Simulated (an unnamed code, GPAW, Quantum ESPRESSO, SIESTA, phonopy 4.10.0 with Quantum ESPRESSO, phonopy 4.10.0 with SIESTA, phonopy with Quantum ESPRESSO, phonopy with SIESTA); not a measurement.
# CsH (F-43m): bases and programs for finite displacements

Wanted: supercells of CsH (F-43m) of one size, with several sources of forces.

Calculated with Quantum ESPRESSO 7.5; DFT LDA, scalar-relativistic, plane waves, JTH PAW pseudopotentials (first level).

Most raw output is cut from this account.

The structure was built from a prototype and need not be the compound's stable phase.

### 1. The starting structure

Symmetry: F-43m, No. 216, cubic system. Conventional cell: a = 6.664 Å, b = 6.664 Å, c = 6.664 Å, α = 90.00°, β = 90.00°, γ = 90.00°. Nearest to Cs lie 4 H at 2.89 Å. H has 4 Cs at 2.89 Å nearest. Farther neighbours are not listed.

### 2. A first look

A cheap run with smearing and empty bands tells whether the crystal has a gap, which sets the smearing width and the k meshes later on.

This step: DFT LDA, scalar-relativistic, plane waves, PAW; PAW set soft_1 (unnamed code).

Contents of input.yaml:

```yaml
crystal:
  lattice:
    - [0.0, 3.33223, 3.33223]
    - [3.33223, 0.0, 3.33223]
    - [3.33223, 3.33223, 0.0]
  atoms:
    - { symbol: Cs, position: [0.0, 0.0, 0.0] }
    - { symbol: H, position: [0.25, 0.25, 0.25] }
kpoints:
  mp_grid: { grid: [6, 6, 6] }
hamiltonian:
  xc: lda
  pseudopotentials: { kind: paw, paw: { folder: soft_1 }, xc_functional: pbe }
scf:
  occupations: { method: gaussian, width: 0.1 }
output:
  forces: true
  stress: true
  eigenvalues: true
```

The run is started by

```sh
$ dft run input.yaml --threads 4 --pin off --max-ram 9216MiB --backend cpu --events-out ev --progress --plain --runs-dir out
```

The job ended after 2.2 s (4 threads of Intel Xeon at 2.50GHz (Skylake/Cascade Lake), shared host; peak memory 0.33 GiB; 3.4 s of CPU time).

Worked out from the results:

```yaml
pressure: 0.08375 GPa
gap_on_the_k_mesh: 2.433 eV
volume_per_atom: 37.00 Å³
```

A gap of 2.4 eV opens on this mesh, so the crystal is taken as an insulator; the start stands at 0.084 GPa.

### 3. The level's own cell, Quantum ESPRESSO LDA

A level has its own equilibrium cell, which is sought here; levels that aren't relaxed below take the first one's cell. Plane waves with JTH PAW potentials: the basis doesn't move with the atoms and converges with the cutoff.

This step: DFT LDA, scalar-relativistic, plane waves, JTH PAW pseudopotentials (Quantum ESPRESSO 7.5).

Contents of relax.py:

```python
import os
import numpy as np
from ase.io import read, write
from ase.calculators.espresso import Espresso, EspressoProfile
from ase.constraints import FixSymmetry
from ase.optimize import BFGS
from ase.filters import FrechetCellFilter

def calculator(label):
    return Espresso(profile=EspressoProfile(command='mpirun -n 4 pw.x -nk 4', pseudo_dir=os.path.abspath('pseudo')), directory=label,
                    pseudopotentials={'Cs': 'Cs.upf', 'H': 'H.upf'}, kpts=(6, 6, 6),
                    input_data=dict(ecutwfc=54.0, ecutrho=270.0, occupations='smearing', smearing='gaussian', degauss=0.002, conv_thr=1e-10,
                                    mixing_beta=0.7, electron_maxstep=200, tprnfor=True, tstress=True))

atoms = read('POSCAR')
atoms.set_constraint(FixSymmetry(atoms, symprec=1e-3))
atoms.calc = calculator('relax')
opt = BFGS(FrechetCellFilter(atoms), trajectory='relax.traj')
if not opt.run(fmax=0.002, steps=80):
    raise RuntimeError('relaxation not converged')
print('cell', atoms.cell.cellpar().round(4), 'volume per atom', round(atoms.get_volume() / len(atoms), 4))
```

Contents of POSCAR:

```
Cs H 
 1.0000000000000000
     0.0000000000000000    3.3322300000000000    3.3322300000000000
     3.3322300000000000    0.0000000000000000    3.3322300000000000
     3.3322300000000000    3.3322300000000000    0.0000000000000000
 Cs  H  
   1   1
Direct
  0.0000000000000000  0.0000000000000000 -0.0000000000000000
  0.2500000000000000  0.2500000000000000  0.2500000000000000
```

The run is started by

```sh
$ python relax.py
```

Little changed from the start: no atom moved by 0.005 Å and no cell edge by 0.1 %.

Numbers from this step:

```yaml
volume_per_atom: 37.08 Å³
```

The cutoff is raised for this step, since the stress converges more slowly than the forces and a low one would shrink the cell.

### 4. Forces on displaced supercells, Quantum ESPRESSO LDA (own cell)

Moving one atom of a 2×2×2 supercell by 0.03 Å and reading all forces gives a row of force constants; symmetry keeps the number of cells small.

Contents of forces.py:

```python
import os
import numpy as np
from ase.io import read, write
from ase.calculators.espresso import Espresso, EspressoProfile
from glob import glob

def calculator(label):
    return Espresso(profile=EspressoProfile(command='mpirun -n 4 pw.x -nk 4', pseudo_dir=os.path.abspath('pseudo')), directory=label,
                    pseudopotentials={'Cs': 'Cs.upf', 'H': 'H.upf'}, kpts=(3, 3, 3),
                    input_data=dict(ecutwfc=40.0, ecutrho=200.0, occupations='smearing', smearing='gaussian', degauss=0.002, conv_thr=1e-10,
                                    mixing_beta=0.7, electron_maxstep=200, tprnfor=True, tstress=False))

forces = []
for name in sorted(glob('POSCAR-*')):
    atoms = read(name, format='vasp')
    atoms.calc = calculator(name.replace('POSCAR', 'disp'))
    forces.append(atoms.get_forces())
    print(name, 'energy', round(atoms.get_potential_energy(), 6), 'eV  largest force', round(float(abs(forces[-1]).max()), 5), 'eV/A', flush=True)
np.save('forces.npy', np.array(forces))
```

Contents of POSCAR:

```
Cs H 
 1.0000000000000000
     0.0000000000000000    3.3345127999999993    3.3345127999999993
     3.3345127999999988    0.0000000000000000    3.3345127999999988
     3.3345127999999993    3.3345127999999997    0.0000000000000000
 Cs  H  
   1   1
Direct
  0.0000000000000000  0.0000000000000000 -0.0000000000000000
  0.2500000000000001  0.2500000000000000  0.2500000000000000
```

Contents of displace.py:

```python
import phonopy
from phonopy.interface.calculator import read_crystal_structure, write_supercells_with_displacements

cell, info = read_crystal_structure('POSCAR', interface_mode='vasp')
ph = phonopy.Phonopy(cell, supercell_matrix=[2, 2, 2], primitive_matrix='P')
ph.generate_displacements(distance=0.03)
write_supercells_with_displacements('vasp', ph.supercell, ph.supercells_with_displacements)
ph.save('phonopy_disp.yaml')
print(len(ph.supercells_with_displacements), 'displaced supercells of', len(ph.supercell), 'atoms')
```

The run is started by

```sh
$ python displace.py
$ python forces.py
```

The largest force components lie between 0.027 and 0.033 eV/Å. The forces are taken at 40 Ry, well under the cutoff of the relaxation, so they carry a larger basis error.

### 5. From forces to phonons, Quantum ESPRESSO LDA (own cell)

Forces over shifts give the constants, symmetry fills in the rest, and the drift of the forces is removed so that the acoustic modes vanish at Γ. Only wavevectors that fit the supercell are exact.

Contents of phonons.py:

```python
import numpy as np
import phonopy

ph = phonopy.load('phonopy_disp.yaml', produce_fc=False, is_nac=False)
f = np.load('forces.npy')
ph.forces = f - f.mean(axis=1, keepdims=True)
ph.produce_force_constants()
ph.symmetrize_force_constants()
ph.run_mesh([2, 2, 2], is_gamma_center=True)
for q, w, x in zip(ph.mesh.qpoints, ph.mesh.weights, ph.mesh.frequencies):
    print('q', np.round(q, 4), 'weight', w, 'THz', np.round(x, 3))
ph.run_mesh([15, 15, 15], is_gamma_center=True)
ph.run_thermal_properties(temperatures=[100, 300], cutoff_frequency=0.05)
for t, F, S, C in zip(*ph.thermal_properties.thermal_properties):
    print(f'T {t:.0f} K  F {F:.3f} kJ/mol  S {S:.3f} J/K/mol  Cv {C:.3f} J/K/mol')
```

The run is started by

```sh
$ python phonons.py
```

Numbers from this step:

| Property | Result |
| --- | --- |
| share of modes beyond 3i cm⁻¹ on the dense interpolated mesh | 0.0053 |
| lowest frequency on the path | -6.885 cm⁻¹ |
| highest optical zone-centre mode (no LO-TO term) | 552.5 cm⁻¹ |
| lowest optical zone-centre mode | 552.5 cm⁻¹ |
| lowest mode on the q mesh (acoustic ones at the zone centre apart) | 9.53 cm⁻¹ |

No LO-TO term; unit eigenvectors of the mass-weighted matrix. The modes at Γ (shares of kinetic energy by element, %):

```csv
mode,frequency (cm⁻¹),symmetry,Cs %,H %
1,0.0,T2,99,1
2,0.0,T2,99,1
3,0.0,T2,99,1
4,552.5,T2,1,99
5,552.5,T2,1,99
6,552.5,T2,1,99
```

Displacements in mode 5 (552.5 cm⁻¹), the largest set to 1:
```
Cs1  0.00  0.00 -0.01
H2   0.00 -0.03  1.00
```

Frequencies (cm⁻¹) at each irreducible wavevector; negative means imaginary. Frequencies by wavevector:

```csv
q (fractions),star,mode 1,mode 2,mode 3,mode 4,mode 5,mode 6
0 0 0,1,0,0,0,552.5,552.5,552.5
-0.5 0 0,4,9.53,9.53,68.9,542.4,542.4,674.9
-0.5 -0.5 0,3,27.74,27.74,63.89,523.2,523.2,703.6
```

Phonopy, no LO-TO term. Phonon branches along the path, in cm⁻¹:

```csv
point,branch 1,branch 2,branch 3,branch 4,branch 5,branch 6
Γ,0,0,0,552,552,552
halfway,20,20,47,542,542,635
X,28,28,64,523,523,704
halfway,26,36,63,524,539,692
U,22,47,61,528,576,663
jump to K,22,47,61,528,576,663
halfway,-6,31,51,544,562,623
Γ,0,0,0,552,552,552
halfway,6,6,49,548,548,617
L,10,10,69,542,542,675
halfway,20,38,64,535,584,649
W,40,41,60,526,622,623
halfway,34,35,62,525,555,681
X,28,28,64,523,523,704
```

The phonon density of states has structure finer than the step of the table below, so its rows give means over 25 cm⁻¹, whole bins alone (the curve runs from -16.9 to 733 cm⁻¹). Peaks (cm⁻¹: height): Cs 20.9: 0.0563, 58.6: 0.0519; H 539.9: 0.0485, 653.1: 0.0208.

Phonopy on the run's constants, 15x15x15 mesh, Gaussian sigma 5.4 cm-1. The phonon density of states by wavenumber; means over each step; values in 1/cm⁻¹/cell:

```csv
wavenumber (cm⁻¹),Cs,H
0,0.0151,1.2e-4
25,0.0506,3.6e-4
50,0.0397,1.1e-4
75,0.0139,6.0e-6
100,8.4e-7,0
125,0,0
150,0,0
175,0,0
200,0,0
225,0,0
250,0,0
275,0,0
300,0,0
325,0,0
350,0,0
375,0,0
400,0,0
425,0,0
450,0,0
475,0,0
500,3.6e-7,8.6e-5
525,1.9e-4,0.0236
550,2.7e-4,0.0365
575,6.8e-5,0.0134
600,2.9e-5,0.00837
625,2.1e-5,0.00953
650,2.0e-5,0.0188
675,4.7e-6,0.00766
700,0,0.00149
```

The thermal lines of the log leave the imaginary modes out and are not taken as results.

The lowest mode on the 2×2×2 mesh, acoustic ones at Γ apart, lies at 10 cm⁻¹.

### 6. Displaced cells, SIESTA LDA DZP

Strictly confined atomic orbitals (DZP) keep the basis small; forces then carry an error of the basis and a ripple from the real-space grid.

This step: DFT LDA, numerical atomic orbitals (DZP), PseudoDojo norm-conserving pseudopotentials converted to PSML (SIESTA 5.4.2).

Contents of forces.py:

```python
import os
import numpy as np
from ase.io import read, write
from ase.units import Rydberg
from ase.calculators.siesta import Siesta
from ase.calculators.siesta.parameters import Species
from glob import glob

def calculator(label):
    return Siesta(label='siesta', directory=label, command='mpirun -n 4 siesta < PREFIX.fdf > PREFIX.out', xc='PW92', basis_set='DZP',
                  energy_shift=0.01 * Rydberg, mesh_cutoff=800 * Rydberg, spin='non-polarized', pseudo_path=os.path.abspath('pseudo'), symlink_pseudos=True,
                  species=[Species(symbol=e, basis_set='DZP', pseudopotential=e + '.psml') for e in ['Cs', 'H']],
                  fdf_arguments={'kgrid.MonkhorstPack': ['3 0 0 0.0', '0 3 0 0.0', '0 0 3 0.0'], 'SCF.DM.Tolerance': 1e-6, 'MaxSCFIterations': 200, 'SCF.MustConverge': True,
                                 'ElectronicTemperature': '0.01 eV', 'SCF.Mixer.Weight': 0.2, 'SCF.Mixer.History': 8, 'Diag.ParallelOverK': True,
                                 'Grid.CellSampling': ['0.5 0.5 0.0', '0.5 0.0 0.5', '0.0 0.5 0.5']})

forces = []
for name in sorted(glob('POSCAR-*')):
    atoms = read(name, format='vasp')
    atoms.calc = calculator(name.replace('POSCAR', 'disp'))
    forces.append(atoms.get_forces())
    print(name, 'energy', round(atoms.get_potential_energy(), 6), 'eV  largest force', round(float(abs(forces[-1]).max()), 5), 'eV/A', flush=True)
np.save('forces.npy', np.array(forces))
```

POSCAR is that of step 4.

displace.py is that of step 4.

The run is started by

```sh
$ python displace.py
$ python forces.py
```

Worked out from the results:

- net force left over, by displaced cell: 0.00102, 0.0012 eV/Å

The largest force components lie between 0.038 and 0.046 eV/Å.

### 7. From forces to phonons, SIESTA LDA DZP

phonons.py is that of step 5.

The run is started by

```sh
$ python phonons.py
```

Worked out from the results:

```
share of modes beyond 3i cm⁻¹ on the dense interpolated mesh       : 0.0403
lowest frequency on the path                                       : -13.89 cm⁻¹
highest optical zone-centre mode (no LO-TO term)                   : 648.6 cm⁻¹
lowest optical zone-centre mode                                    : 648.6 cm⁻¹
lowest mode on the q mesh (acoustic ones at the zone centre apart) : -10.06 cm⁻¹
```

No LO-TO term; unit eigenvectors of the mass-weighted matrix. The modes at Γ (shares of kinetic energy by element, %):

```csv
mode,frequency (cm⁻¹),symmetry,Cs %,H %
1,0.0,T2,99,1
2,0.0,T2,99,1
3,0.0,T2,99,1
4,648.6,T2,1,99
5,648.6,T2,1,99
6,648.6,T2,1,99
```

Frequencies (cm⁻¹) at each irreducible wavevector; negative means imaginary. Frequencies by wavevector:

```csv
q (fractions),star,mode 1,mode 2,mode 3,mode 4,mode 5,mode 6
0 0 0,1,0,0,0,648.6,648.6,648.6
-0.5 0 0,4,-10.06,-10.06,81.85,649.7,649.7,791.3
-0.5 -0.5 0,3,32.49,32.49,75.14,646.8,646.8,805.5
```

Phonopy, no LO-TO term. The phonon branches at the labelled points (cm⁻¹):

```csv
point,branch 1,branch 2,branch 3,branch 4,branch 5,branch 6
Γ,0,0,0,649,649,649
halfway,22,22,54,651,651,734
X,32,32,75,647,647,806
halfway,30,42,74,647,662,796
U,24,55,72,646,696,768
jump to K,24,55,72,646,696,768
halfway,-14,35,60,647,670,731
Γ,0,0,0,649,649,649
halfway,-7,-7,57,649,649,724
L,-10,-10,82,650,650,791
halfway,19,44,76,648,693,764
W,47,48,71,650,732,734
halfway,40,40,73,648,674,786
X,32,32,75,647,647,806
```

The phonon density of states has structure finer than the step of the table below, so its rows give means over 50 cm⁻¹, whole bins alone (the curve runs from -23.7 to 838 cm⁻¹). Peaks (cm⁻¹: height): Cs 30.5: 0.0428, 73.9: 0.0449; H 648.4: 0.0758, 762.3: 0.0206.

Phonopy on the run's constants, 15x15x15 mesh, Gaussian sigma 6.2 cm-1. The phonon density of states by wavenumber; means over each step; values in 1/cm⁻¹/cell:

```csv
wavenumber (cm⁻¹),Cs,H
50,0.0352,1.5e-4
100,0.00599,2.3e-6
150,0,0
200,0,0
250,0,0
300,0,0
350,0,0
400,0,0
450,0,0
500,0,0
550,0,0
600,0,6.8e-6
650,2.3e-4,0.0307
700,4.5e-5,0.0108
750,2.2e-5,0.0143
800,1.2e-6,0.00390
```

The thermal lines of the log leave the imaginary modes out and are not taken as results.

The highest mode goes from 704 cm⁻¹ in the first level to 806 cm⁻¹ in the same cell. An imaginary mode of 10i cm⁻¹ appears.

### 8. Side by side: Quantum ESPRESSO LDA JTH PAW 40 (own cell) and SIESTA LDA DZP

Modes are matched by rank at each shared wavevector, so modes of unlike symmetry can be paired where their order differs.

The SIESTA run has an energy shift of 0.01 Ry.

Numbers from this step:

```yaml
root_mean_square_difference: 84.19 cm⁻¹
largest_difference: 123.6 cm⁻¹
root_mean_square_difference_on_the_path: 78.4 cm⁻¹
largest_difference_on_the_path: 123.6 cm⁻¹
```

The 12 of 15 modes that differ most. Frequencies side by side:

```csv
q (reciprocal lattice),mode,Quantum ESPRESSO LDA JTH PAW 40 (own cell) (cm⁻¹),SIESTA LDA DZP (cm⁻¹)
0 0 0,4,552.5,648.6
0 0 0,5,552.5,648.6
0 0 0,6,552.5,648.6
-0.5 0 0,1,9.53,-10.06
-0.5 0 0,2,9.53,-10.06
-0.5 0 0,3,68.9,81.85
-0.5 0 0,4,542.4,649.7
-0.5 0 0,5,542.4,649.7
-0.5 0 0,6,674.9,791.3
-0.5 -0.5 0,4,523.2,646.8
-0.5 -0.5 0,5,523.2,646.8
-0.5 -0.5 0,6,703.6,805.5
```

Lines: Quantum ESPRESSO LDA JTH PAW 40 (own cell). Phonon branches along the path, in cm⁻¹:

(Unchanged from step 5.)

The same for SIESTA LDA DZP:

```csv
point,branch 1,branch 2,branch 3,branch 4,branch 5,branch 6
Γ,0,0,0,649,649,649
X,32,32,75,647,647,806
U,24,55,72,646,696,768
K,24,55,72,646,696,768
Γ,0,0,0,649,649,649
L,-10,-10,82,650,650,791
W,47,48,71,650,732,734
X,32,32,75,647,647,806
```

Differences on the mesh leave out the acoustic modes at Γ and count each listed wavevector once.

The largest difference on the solved modes is 123.6 cm⁻¹, 18 % of the first level's highest frequency, between 523 and 647 cm⁻¹ as paired by rank.

### 9. Displaced cells, GPAW LDA dzp

Atomic orbitals (dzp) on a grid make a smaller and less complete basis than plane waves.

This step: DFT LDA, scalar-relativistic, numerical atomic orbitals (dzp), GPAW PAW setups (GPAW 26.7.0).

Contents of forces.py:

```python
import os
import numpy as np
from ase.io import read, write
from gpaw import GPAW, FermiDirac
from glob import glob
from ase.parallel import parprint, world

def calculator(label):
    return GPAW(mode='lcao', basis='dzp', h=0.14, xc='LDA', kpts={'size': (3, 3, 3), 'gamma': True},
                occupations=FermiDirac(0.01), convergence={'density': 1e-7}, maxiter=200, txt=label + '.txt')

forces = []
for name in sorted(glob('POSCAR-*')):
    atoms = read(name, format='vasp')
    atoms.calc = calculator(name.replace('POSCAR', 'disp'))
    forces.append(atoms.get_forces())
    parprint(name, 'energy', round(atoms.get_potential_energy(), 6), 'eV  largest force', round(float(abs(forces[-1]).max()), 5), 'eV/A', flush=True)
if world.rank == 0:
    np.save('forces.npy', np.array(forces))
```

POSCAR is that of step 6.

displace.py is that of step 6.

The run is started by

```sh
$ python displace.py
$ mpirun -n 4 gpaw python forces.py
```

The run ended with an error: “Errorcode: 42”.

The program stopped before it gave forces, so this level gives no phonons.

[end of part 1 of 2]

[Host names and launcher messages were left out of these logs when they were recorded.]

[Logs are printed without paths, hosts, clocks, repeated set-up lines and the standing remarks that a program may print on its own settings, such as how far it seeks lower states.]

[Hosts, paths, dates, database ids (printed as entryN), source tags and the programs' standing remarks are cut or masked in the printed files.]
